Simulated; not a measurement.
Records of electronic-structure calculations.

SrCa2 (Sr on 33 % of the Ca sites, one arrangement): spectral function in the small cell's zone. The cell holds 12 atoms: 4 Sr and 8 Ca. Its edges and angles: a = 7.873 Å, b = 8.208 Å, c = 10.607 Å, α = 67.2°, β = 70.2°, γ = 74.9°. It derives from Ca and Sr. How the cell was made: substitutional alloy; site: Ca; solute: Sr; fraction 0.3333; sites picked by the rule 'clustered', which a small cell need not show; lattice typed at the start.; then relaxed. The calculation used DFT, LDA, plane-wave PAW, default files, scalar-relativistic (and 1 further level or step), with cutoff 420 eV, 4×4×4 k-mesh, Fermi-Dirac occupations, smearing width 0.05 eV, photon energies (21.2, 100, 150, 1486.7, 5950) eV, gaussian fwhm 0.15 eV, lorentzian fwhm at zero 0.2 eV, lorentzian slope 0.08 eV per eV, sample temperature 77 K, light unpolarised, analyser angle 90 deg from the beam (unpolarised) or the polarisation (linear), emission gaussian fwhm 0.8 eV, DOS method Gaussian, spectral half width 0.1 eV, supercell matrix ([0, 1, -1], [2, 2, 0], [2, 0, -1]), paw in one of its runs. The least gap of the main run, on its meshes and path is under 0.05 eV or none, the weight of the stored levels near the edges (6 eV each way at most) held by levels of under half a state is 15 %, in 8.1 levels a point and the strongest listed peak within 13 eV of the zero, at 1486.7 eV is 0.7 eV binding, mostly Ca 4s. The strongest listed peak within 13 eV of the zero, at 21.2 eV is 0.1 eV binding, mostly Ca 3d*. It took 3 runs, 2 min in all on 8 threads of AMD EPYC 7B13 (Zen 3), shared host (the runs of this entry). In SrCa2 (Sr on 33 % of the Ca sites, one arrangement), 68 % of the unfolded weight of the stored levels near the edges (6 eV each way at most) lies in levels of weight 0.8 or more, which follow one band of the small cell, and 15 % in levels under 0.5; close or degenerate levels can share a band's weight without a visible splitting, and the cell has no clear gap on its mesh. At 21.2 eV the valence spectrum has its highest listed peak within 10.8 eV at 0.1 eV (Ca 3d*). The structure was built from a prototype and need not be the compound's stable phase. The program's warnings: gradients without spin orbit. At 1486.7 eV the valence spectrum has its highest listed peaks within 13 eV at 0.7 eV (Ca 4s), 1.1 eV (Ca 4s) and 2.0 eV (Ca 4s), and the deeper Sr 4p line at 18.4 eV is higher still (without the spin–orbit splitting that a measurement shows).

Effective band structure of Y3Al8Pd (Pd on 11 % of the Al sites, one arrangement). The cell holds 24 atoms: 6 Y, 16 Al and 2 Pd. Cell: a = 7.307 Å, b = 7.307 Å, c = 9.433 Å, α = 75.0°, β = 105.0°, γ = 109.5°. It derives from YAl3 and YPd3. How the cell was made: substitutional alloy; site: Al; solute: Pd; fraction 0.1111; sites picked by the rule 'layered', which a small cell need not show; lattice typed at the start.; then relaxed. The calculation used DFT, LDA, plane-wave PAW, default files, scalar-relativistic (and 1 further level or step), with cutoff 420 eV, 4×4×4 k-mesh, Fermi-Dirac occupations, smearing width 0.05 eV, photon energies (21.2, 150, 1486.7, 2150, 5414.7) eV, gaussian fwhm 0.3 eV, lorentzian fwhm at zero 0.05 eV, sample temperature 20 K, light unpolarised, analyser angle 54.7 deg from the beam (unpolarised) or the polarisation (linear), emission gaussian fwhm 0.3 eV, DOS method Gaussian, spectral half width 0.1 eV, supercell matrix ([-1, 1, 1], [-1, -1, -1], [0, -2, 1]), primitive lattice ([4.218527, 0.0, 0.0], [0.0, 4.218527, 0.0], [0.0, -0.0, 4.218527]) Å, paw in one of its runs. The least gap of the main run, on its meshes and path is under 0.05 eV or none and the weight of the stored levels near the edges (6 eV each way at most) held by levels of under half a state is 76 %, in 33.5 levels a point. The strongest listed peak within 13 eV of the zero, at 1486.7 eV is 3.0 eV binding, mostly Pd 4d, the strongest listed peak within 13 eV of the zero, at 21.2 eV is 3.0 eV binding, mostly Pd 4d and the Pd 4d centre of the filled part is -3.13 eV (9.3 states an atom). It took 3 runs, 3.6 min in all on 8 threads of AMD EPYC 7B13 (Zen 3), shared host (the runs of this entry). In Y3Al8Pd (Pd on 11 % of the Al sites, one arrangement), 2 % of the unfolded weight of the stored levels near the edges (6 eV each way at most) lies in levels of weight 0.8 or more, which follow one band of the small cell, and 76 % in levels under 0.5 (counting the strongest levels, 40 or so a point); close or degenerate levels can share a band's weight without a visible splitting, and the cell has no clear gap on its mesh. At 21.2 eV the valence spectrum has its highest listed peaks within 10.8 eV at 1.1 eV (Y 4d), 3.0 eV (Pd 4d), 3.3 eV (Pd 4d) and 4.7 eV (Y 4d). The structure was built from a prototype and need not be the compound's stable phase. The program's warnings: gradients without spin orbit. At 1486.7 eV the valence spectrum has its highest listed peaks within 13 eV at 3.0 eV (Pd 4d), 3.3 eV (Pd 4d) and 4.7 eV (Pd 4d), and the deeper Y 4p line at 21.7 eV is higher still (without the spin–orbit splitting that a measurement shows). Spin–orbit coupling is left out, which matters for the heavy atoms here.

[Hosts, paths, dates, database ids (printed as entryN), source tags and the programs' standing remarks are cut or masked in the printed files.]

[Maps of the electrostatic potential energy from the program leave out the sawtooth potential of an applied field or a dipole correction, so their vacuum need not be flat; work functions include it.]
